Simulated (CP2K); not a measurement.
**Near-edge X-ray absorption of benzonitrile by TDDFT**

Where do the core excitations of benzonitrile lie (N K edge), and which settings decide that?

Program: CP2K 2026.2. Level of theory: linear-response TDDFT with core-valence separation, all-electron GAPW. Results are calculated unless marked as measured.

**1. The starting structure**

Bond lengths: N1–C2 1.161 Å, C2–C3 1.434 Å, C3–C4 1.399 Å, C4–C5 1.396 Å, C5–C6 1.395 Å, C6–C7 1.395 Å, C3–C8 1.399 Å, C7–C8 1.396 Å, C4–H9 1.088 Å, C5–H10 1.088 Å, C6–H11 1.088 Å, C7–H12 1.087 Å, C8–H13 1.088 Å. Angles: N1–C2–C3 180.0°, C2–C3–C4 120.1°, C2–C3–C8 120.1°, C4–C3–C8 119.8°, C3–C4–C5 120.1°, C3–C4–H9 120.5°, C5–C4–H9 119.4°, C4–C5–C6 120.0°, C4–C5–H10 120.0°, C6–C5–H10 120.0°, C5–C6–C7 120.1°, C5–C6–H11 119.9°, C7–C6–H11 119.9°, C6–C7–C8 120.0°.

**2. Geometry**

The start structure is a rough guess, built from the bonding pattern.

Input file run.inp:

```
&GLOBAL
  PROJECT mol
  RUN_TYPE GEO_OPT
  PRINT_LEVEL LOW
  PREFERRED_DIAG_LIBRARY SCALAPACK
&END GLOBAL
&MOTION
  &GEO_OPT
    OPTIMIZER BFGS
    MAX_ITER 60
    MAX_FORCE 6.0E-4
    MAX_DR 6.0E-3
    RMS_DR 3.0E-3
  &END GEO_OPT
&END MOTION
&FORCE_EVAL
  &DFT
    BASIS_SET_FILE_NAME BASIS_MOLOPT_UZH
    POTENTIAL_FILE_NAME POTENTIAL_UZH
    CHARGE 0
    &MGRID
      CUTOFF 320
      REL_CUTOFF 40
    &END MGRID
    &SCF
      EPS_SCF 1.0E-6
      MAX_SCF 60
    &END SCF
    &XC
      &XC_FUNCTIONAL PBE
      &END XC_FUNCTIONAL
    &END XC
  &END DFT
  &SUBSYS
    &CELL
      ABC 14 14 14
      PERIODIC XYZ
    &END CELL
    &TOPOLOGY
      &CENTER_COORDINATES
      &END CENTER_COORDINATES
    &END TOPOLOGY
    &COORD
      N     3.605600    0.636500    0.041100
      C     2.462600    0.434800    0.028100
      C     1.051000    0.185500    0.012000
      C     0.148700    1.251200    0.102900
      C    -1.225900    1.006800    0.087100
      C    -1.700900   -0.300300   -0.019400
      C    -0.804900   -1.365400   -0.110300
      C     0.570300   -1.124200   -0.094700
      H     0.508900    2.274800    0.186400
      H    -1.926800    1.835400    0.157800
      H    -2.771900   -0.489400   -0.031600
      H    -1.177900   -2.383500   -0.193200
      H     1.261000   -1.962300   -0.166200
    &END COORD
    &KIND N
      BASIS_SET TZV2P-MOLOPT-PBE-GTH-q5
      POTENTIAL GTH-PBE-q5
    &END KIND
    &KIND C
      BASIS_SET TZV2P-MOLOPT-PBE-GTH-q4
      POTENTIAL GTH-PBE-q4
    &END KIND
    &KIND H
      BASIS_SET TZV2P-MOLOPT-PBE-GTH-q1
      POTENTIAL GTH-PBE-q1
    &END KIND
  &END SUBSYS
&END FORCE_EVAL
```

On the command line:

```bash
> OMP_NUM_THREADS=4 cp2k.psmp -i run.inp -o run.out
```

Numbers of over 12 decimals in the logs are rounded to 6 here.

Output:

```text
 [... set-up and first SCF ...]
    16 DIIS/Diag.  0.17E-05    1.3     0.00000095       -52.7014120741 -4.11E-11
  *** SCF run converged in    16 steps ***
  Electronic density on regular grids:        -38.0000000000       -0.0000000000
  Core density on regular grids:               37.9999999972       -0.0000000028
  Total charge density on r-space grids:       -0.0000000028
  Total charge density g-space grids:          -0.0000000028
  Overlap energy of the core charge distribution:               9.3424e-06
[...]
Total charge density on r-space grids:       -0.0000000028
  Total charge density g-space grids:          -0.0000000028
  Overlap energy of the core charge distribution:               8.37203e-06
  Self energy of the core charge distribution:               -125.201044
  Core Hamiltonian energy:                                     38.677250
  Hartree energy:                                              50.185891
  Exchange-correlation energy:                                -16.363868
  Total energy:                                               -52.701763
 ENERGY| Total FORCE_EVAL ( QS ) energy [hartree]            -52.701763
```

It took 1.8 min on 4 threads of Arm Neoverse V1, shared host; peak memory 1.7 GiB.

The optimisation converged. Bond lengths (Å): N1–C2 1.167, C2–C3 1.430, C3–C4 1.407, C3–C8 1.408, C4–C5 1.394, C5–C6 1.399, C6–C7 1.399, C7–C8 1.394, C–H 1.089.

**3. N K edge, PBEh(45%), aug-cc-pVDZ**

One atom of each bonding pattern is excited: N1 (bonded to C).

Input file run.inp:

```
&GLOBAL
  PROJECT mol
  RUN_TYPE ENERGY
  PRINT_LEVEL LOW
  PREFERRED_DIAG_LIBRARY SCALAPACK
&END GLOBAL
&FORCE_EVAL
  &DFT
    BASIS_SET_FILE_NAME EMSL_BASIS_SETS
    POTENTIAL_FILE_NAME POTENTIAL
    AUTO_BASIS RI_XAS MEDIUM
    CHARGE 0
    &MGRID
      CUTOFF 300
      REL_CUTOFF 50
      NGRIDS 5
    &END MGRID
    &QS
      METHOD GAPW
    &END QS
    &POISSON
      PERIODIC NONE
      PSOLVER WAVELET
    &END POISSON
    &SCF
      SCF_GUESS ATOMIC
      EPS_SCF 1.0E-07
      MAX_SCF 60
    &END SCF
    &XC
      &XC_FUNCTIONAL
        &HYB_GGA_XC_PBEH
          _BETA 0.45
        &END HYB_GGA_XC_PBEH
      &END XC_FUNCTIONAL
      &HF
        FRACTION 0.45
        &MEMORY
          MAX_MEMORY 6000
        &END MEMORY
      &END HF
    &END XC
    &XAS_TDP
      &DONOR_STATES
        DEFINE_EXCITED BY_INDEX
        ATOM_LIST 1
        STATE_TYPES 1s
        N_SEARCH 8
        LOCALIZE
      &END DONOR_STATES
      TAMM_DANCOFF T
      N_EXCITED 30
      GRID N 150 200
      &KERNEL
        RI_REGION 3
        &XC_FUNCTIONAL
          &HYB_GGA_XC_PBEH
            _BETA 0.45
          &END HYB_GGA_XC_PBEH
        &END XC_FUNCTIONAL
        &EXACT_EXCHANGE
          FRACTION 0.45
        &END EXACT_EXCHANGE
      &END KERNEL
    &END XAS_TDP
    &LOCALIZE
    &END LOCALIZE
  &END DFT
  &SUBSYS
    &CELL
      ABC 15 15 15
      PERIODIC NONE
    &END CELL
    &TOPOLOGY
      &CENTER_COORDINATES
      &END CENTER_COORDINATES
    &END TOPOLOGY
    &COORD
      N     3.603092    0.644174    0.042659
      C     2.454902    0.436464    0.027369
      C     1.047274    0.185494    0.010665
      C     0.142412    1.259359    0.102663
      C    -1.228714    1.008386    0.087134
      C    -1.703936   -0.303076   -0.018788
      C    -0.804264   -1.370332   -0.109758
      C     0.569512   -1.134178   -0.095567
      H     0.523542    2.275864    0.185786
      H    -1.929054    1.839855    0.158213
      H    -2.777061   -0.492242   -0.031295
      H    -1.175160   -2.391344   -0.193135
      H     1.277454   -1.958424   -0.165947
    &END COORD
    &KIND N
      BASIS_SET aug-cc-pVDZ
      POTENTIAL ALL
    &END KIND
    &KIND C
      BASIS_SET aug-cc-pVDZ
      POTENTIAL ALL
    &END KIND
    &KIND H
      BASIS_SET aug-cc-pVDZ
      POTENTIAL ALL
    &END KIND
  &END SUBSYS
&END FORCE_EVAL
```

Output:

```text
[banner, memory and clock lines left out]
 [... set-up lines ...]
 [... banner ...]
 TOTAL NUMBERS AND MAXIMUM NUMBERS
  Total number of            - Atomic kinds:                                   3
                             - Atoms:                                         13
                             - Shell sets:                                    89
                             - Shells:                                        97
                             - Primitive Cartesian functions:                171
                             - Cartesian basis functions:                    245
                             - Spherical basis functions:                    229
  Maximum angular momentum of the orbital basis functions:                     2
 SCF PARAMETERS         Density guess:                                    ATOMIC
                        max_scf:                                              60
                        max_scf_history:                                       0
                        max_diis:                                              4
                        eps_scf:                                        1.00E-07
                        eps_scf_history:                                0.00E+00
                        eps_diis:                                       1.00E-01
                        eps_eigval:                                     1.00E-05
                        level_shift [a.u.]:                             0.000000
                        Mixing method:                           DIRECT_P_MIXING
                        No outer SCF
 Extrapolation method: initial_guess
 Number of electrons:                                                         54
 Number of occupied orbitals:                                                 27
 Number of molecular orbitals:                                                27
 Number of orbital functions:                                                229
 Number of independent orbital functions:                                    229
 SCF WAVEFUNCTION OPTIMIZATION
  Step     Update method      Time    Convergence         Total energy    Change
     1 P_Mix/Diag. 0.40E+00   16.5     4.58510735      -326.5440803797 -3.27E+02
     2 P_Mix/Diag. 0.40E+00    3.4     2.48868923      -325.3050588366  1.24E+00
     3 P_Mix/Diag. 0.40E+00    3.4     1.40594076      -324.7411143242  5.64E-01
     4 P_Mix/Diag. 0.40E+00    3.4     0.81117252      -324.4704525170  2.71E-01
     5 P_Mix/Diag. 0.40E+00    3.3     0.47022594      -324.3331858863  1.37E-01
     6 P_Mix/Diag. 0.40E+00    3.5     0.27310761      -324.2601472850  7.30E-02
     7 P_Mix/Diag. 0.40E+00    3.9     0.15821594      -324.2197906614  4.04E-02
     8 P_Mix/Diag. 0.40E+00    3.8     0.09124764      -324.1968713952  2.29E-02
     9 DIIS/Diag.  0.20E-02    3.9     0.07692288      -324.1836060730  1.33E-02
    10 DIIS/Diag.  0.25E-03    3.6     0.00070180      -324.1644531400  1.92E-02
    11 DIIS/Diag.  0.16E-03    3.8     0.00140671      -324.1644531895 -4.96E-08
    12 DIIS/Diag.  0.31E-03    3.7     0.00026804      -324.1644531994 -9.86E-09
    13 DIIS/Diag.  0.66E-04    3.7     0.00003122      -324.1644532375 -3.81E-08
    14 DIIS/Diag.  0.83E-05    3.7     0.00001326      -324.1644532389 -1.44E-09
    15 DIIS/Diag.  0.16E-05    3.7     0.00000201      -324.1644532390 -3.46E-11
    16 DIIS/Diag.  0.93E-06    3.8     0.00000128      -324.1644532390 -2.10E-12
    17 DIIS/Diag.  0.71E-06    3.7     0.00000071      -324.1644532390 -1.36E-12
    18 DIIS/Diag.  0.19E-06    3.7     0.00000026      -324.1644532390 -2.84E-13
    19 DIIS/Diag.  0.43E-06    3.7     0.00000038      -324.1644532390  1.14E-13
    20 DIIS/Diag.  0.78E-07    3.5     0.00000003      -324.1644532390  0.00E+00
  *** SCF run converged in    20 steps ***
  Electronic density on regular grids:        -39.1047650274       14.8952349726
  Core density on regular grids:               54.0000000000       -0.0000000000
  Hard and soft densities (Lebedev):         -313.4808735664     -298.5856381072
  Total Rho_soft + Rho1_hard - Rho1_soft      -54.0000004866
  Total charge density (r-space):              -0.0000004866
  Total Rho_soft + Rho0_soft (g-space):        -0.0000005586
  Overlap energy of the core charge distribution:               3.33767e-05
  Self energy of the core charge distribution:               -258.641173
  Core Hamiltonian energy:                                    -56.714240
  Hartree energy:                                             102.925982
  Exchange-correlation energy:                                -10.083204
  Hartree-Fock Exchange energy:                               -20.058909
  GAPW| Exc from hard and soft atomic rho1:                   -16.144763
  GAPW| local Eh = 1 center integrals:                        -65.448179
  Total energy:                                              -324.164453
  !===========================================================================!
  !                              XAS TDP                                      !
  !    Starting TDDFPT driven X-rays absorption spectroscopy calculations     !
  !===========================================================================!
  # Create and initialize the XAS_TDP environment
 LOCALIZE| The spread relative to a set of orbitals is computed
 LOCALIZE| Orbitals to be localized: Those with index between          1 and        8
 LOCALIZE| Spread defined by the Berry phase operator
 LOCALIZE| Optimal unitary transformation generated by Jacobi algorithm
  XAS_TDP| Reference calculation: Restricted Closed-Shell Kohn-Sham
  XAS_TDP| Tamm-Dancoff Approximation (TDA): On
  XAS_TDP| Transition Dipole Representation: VELOCITY
  XAS_TDP| EPS_PGF_XAS: 1.0E-05 (= EPS_PGF_ORB)
  XAS_TDP| EPS_FILTER: 1.0E-10
  XAS_TDP| Radial Grid(s) Info: Kind,  na,  nr
                                   N, 150, 200
  XAS_TDP| RI Region's Radius:  3.00 Ang
  XAS_TDP| XC Kernel Functional(s) used for the kernel:
 [... set-up lines ...]
  XAS_TDP| Exact Exchange Kernel: Yes
  EXACT_EXCHANGE| Scale: 0.450
  EXACT_EXCHANGE| Potential : Coulomb
  EXACT_EXCHANGE| EPS_SCREENING: 1.0E-08
  XAS_TDP| Overlap matrix occupation:  1.00
  # Localizing core orbitals for better identification
    Spread Functional     sum_in -w_i ln(|z_in|^2)    sum_in w_i(1-|z_in|^2)
                          sum_in w_i(1-|z_in|^2)/n
    Initial Spread (Berry) :                12.8104344166       11.6519545457
                                             1.4564943182
    Localization by iterative Jacobi rotation
    Localization  for spin   1 converged in      4 iterations
    Spread Functional     sum_in -w_i ln(|z_in|^2)    sum_in w_i(1-|z_in|^2)
                          sum_in w_i(1-|z_in|^2)/n
    Total Spread (Berry) :                   0.7601047525        0.7595081969
                                             0.0949385246
  # Diagonalize localized MOs wrt the KS matrix in the subspace of each excited
    atom for better donor state identification.
  # Assign the relevant subset of the    8  lowest energy MOs to excited atoms
                    Associated    Associated        Distance to   MO spread (Ang^2)
  Spin  MO index    atom index     atom kind    MO center (Ang)   -w_i ln(|z_ij|^2)
     1         1             1             N          2.223E-04           1.984E-02
  # Integrating the xc kernel on the atomic grids ...
      Excited atom, natoms in RI_REGION:
                 1                    3
  # Computing the RI 3-center Coulomb integrals ...
  # Computing the RI 3-center Exchange integrals for batch    1(/   1) of 1 atoms of kind: N
  # Start of calculations for donor state of type 1s for atom   1 of kind N
    The following localized MO(s) have been associated with the donor state(s)
    based on the overlap with the components of a minimal STO basis:
                                             Spin   MO index     overlap(sum)
                                                1          1          0.99287
    The next best overlap for spin 1 is 0.00000 for MO with index    1
    Mulliken population analysis retricted to the associated MO(s) yields:
                                                  Spin  MO index     charge
                                                     1         1      0.993
    Calculations done:
    First singlet XAS excitation energy (eV):                395.183752
  !===========================================================================!
  !     End of TDDFPT driven X-rays absorption spectroscopy calculations      !
  !===========================================================================!
 ENERGY| Total FORCE_EVAL ( QS ) energy [hartree]           -324.164453
```

It took 91 s on 4 threads; peak memory 3.2 GiB; 4.4 min of CPU time.

229 basis functions. The leading line of an atom is its first one with 35 % of the strongest within 2.5 eV of its lowest line over the strength cut. The first lines with a strength over 0.0015, states within 0.01 eV together:

```tsv
atom	energy (eV)	states	strength, one atom
N1 (bonded to C)	395.18	1	0.0463
	395.69	1	0.0561
	399.83	1	0.0086
	401.31	1	0.0063
	401.62	1	0.0023
	401.77	2	0.0037
	402.86	1	0.0026
```

On this uncorrected scale the thresholds (GW2X ionisation energy less its shift, from the run below) lie at N1 400.7 eV; lines above them are discretised continuum.

Broadened with Gaussians of full width 0.5 eV, alike atoms added (oscillator strength per eV; rows of zeros left out):

```tsv
E (eV)	sum
394.50	0.001
394.75	0.011
395.00	0.060
395.25	0.095
395.50	0.100
395.75	0.103
396.00	0.036
396.25	0.003
399.25	0.001
399.50	0.005
399.75	0.015
400.00	0.012
400.25	0.003
400.50	0.001
400.75	0.001
401.00	0.004
401.25	0.013
401.50	0.015
401.75	0.012
402.00	0.005
402.25	0.001
402.50	0.002
402.75	0.005
403.00	0.005
403.25	0.006
403.50	0.010
403.75	0.010
404.00	0.005
```

**4. GW2X correction, N K edge**

Changed: GW2X switched on. The orbitals of the earlier run with this functional and basis are copied in, so most of the SCF is skipped.

run.inp, as its differences from that of step 3:

```diff
@@ -25,3 +25,3 @@
     &SCF
-      SCF_GUESS ATOMIC
+      SCF_GUESS RESTART
       EPS_SCF 1.0E-07
@@ -64,2 +64,4 @@
       &END KERNEL
+      &GW2X
+      &END GW2X
     &END XAS_TDP
```

Output:

```text
 [... SCF ...]
 Total energy:                                              -324.164453
 [...]
  # Start of calculations for donor state of type 1s for atom   1 of kind N
    The following localized MO(s) have been associated with the donor state(s)
    based on the overlap with the components of a minimal STO basis:
                                             Spin   MO index     overlap(sum)
                                                1          1          0.99287
    The next best overlap for spin 1 is 0.00000 for MO with index    1
    Mulliken population analysis retricted to the associated MO(s) yields:
                                                  Spin  MO index     charge
                                                     1         1      0.993
    - GW2X correction for donor MO with spin  1 and MO index    1:
                             iteration                convergence (eV)
                                     1                       13.336220
                                     2                        4.075780
                                     3                        0.125838
                                     4                        0.000096
      Final GW2X shift for this donor MO (eV):   5.277324
    Calculations done:
    First singlet XAS excitation energy (eV):                400.461076
    Ionization potentials for XPS (GW2X):                    406.018028
  !===========================================================================!
  !     End of TDDFPT driven X-rays absorption spectroscopy calculations      !
  !===========================================================================!
 ENERGY| Total FORCE_EVAL ( QS ) energy [hartree]           -322.452930
```

It took 25 s on 4 threads; peak memory 3.3 GiB.

The closing ENERGY line (-322.453 Ha) differs from the SCF total energy (-324.164 Ha); it is printed after the GW2X step and isn't used here.

Against PBEh(45%) in aug-cc-pVDZ, the leading line moves by +5.28 eV, to 400.46 eV.

```tsv
atom	GW2X shift (eV)	core ionisation energy (eV)	leading line (eV)	term value (eV)
N1	5.28	406.02	400.46	5.56
```

**5. Another basis, N K edge**

Changed: basis from aug-cc-pVDZ to 6-311G**.

run.inp, as its differences from that of step 3:

```diff
@@ -93,3 +93,3 @@
     &KIND N
-      BASIS_SET aug-cc-pVDZ
+      BASIS_SET 6-311G**
       POTENTIAL ALL
@@ -97,3 +97,3 @@
     &KIND C
-      BASIS_SET aug-cc-pVDZ
+      BASIS_SET 6-311G**
       POTENTIAL ALL
@@ -101,3 +101,3 @@
     &KIND H
-      BASIS_SET aug-cc-pVDZ
+      BASIS_SET 6-311G**
       POTENTIAL ALL
```

Output:

```text
 [... SCF ...]
 Total energy:                                              -324.194604
 [...]
  # Start of calculations for donor state of type 1s for atom   1 of kind N
    The following localized MO(s) have been associated with the donor state(s)
    based on the overlap with the components of a minimal STO basis:
                                             Spin   MO index     overlap(sum)
                                                1          1          0.99867
    The next best overlap for spin 1 is 0.00000 for MO with index    1
    Mulliken population analysis retricted to the associated MO(s) yields:
                                                  Spin  MO index     charge
                                                     1         1      0.999
    Calculations done:
    First singlet XAS excitation energy (eV):                394.669033
  !===========================================================================!
  !     End of TDDFPT driven X-rays absorption spectroscopy calculations      !
  !===========================================================================!
 ENERGY| Total FORCE_EVAL ( QS ) energy [hartree]           -324.194604
```

The job ended after 58 s (4 threads; peak memory 2.3 GiB; 2.2 min of CPU time).

Against PBEh(45%) in aug-cc-pVDZ, the leading line moves by -0.51 eV, to 394.67 eV; the strength of N1's goes from 0.0463 to 0.0488.

```tsv
atom	energy (eV)	states	strength, one atom
N1 (bonded to C)	394.67	1	0.0488
	395.16	1	0.0590
	399.57	1	0.0094
	399.99	1	0.0040
```

[end of part 1 of 2]

[Banner, clock and machine lines of the logs are left out without a mark of their own.]

[Logs are printed without paths, hosts, clocks, repeated set-up lines and the standing remarks that a program may print on its own settings, such as how far it seeks lower states.]

[Hosts, paths, dates, database ids (printed as entryN), source tags and the programs' standing remarks are cut or masked in the printed files.]
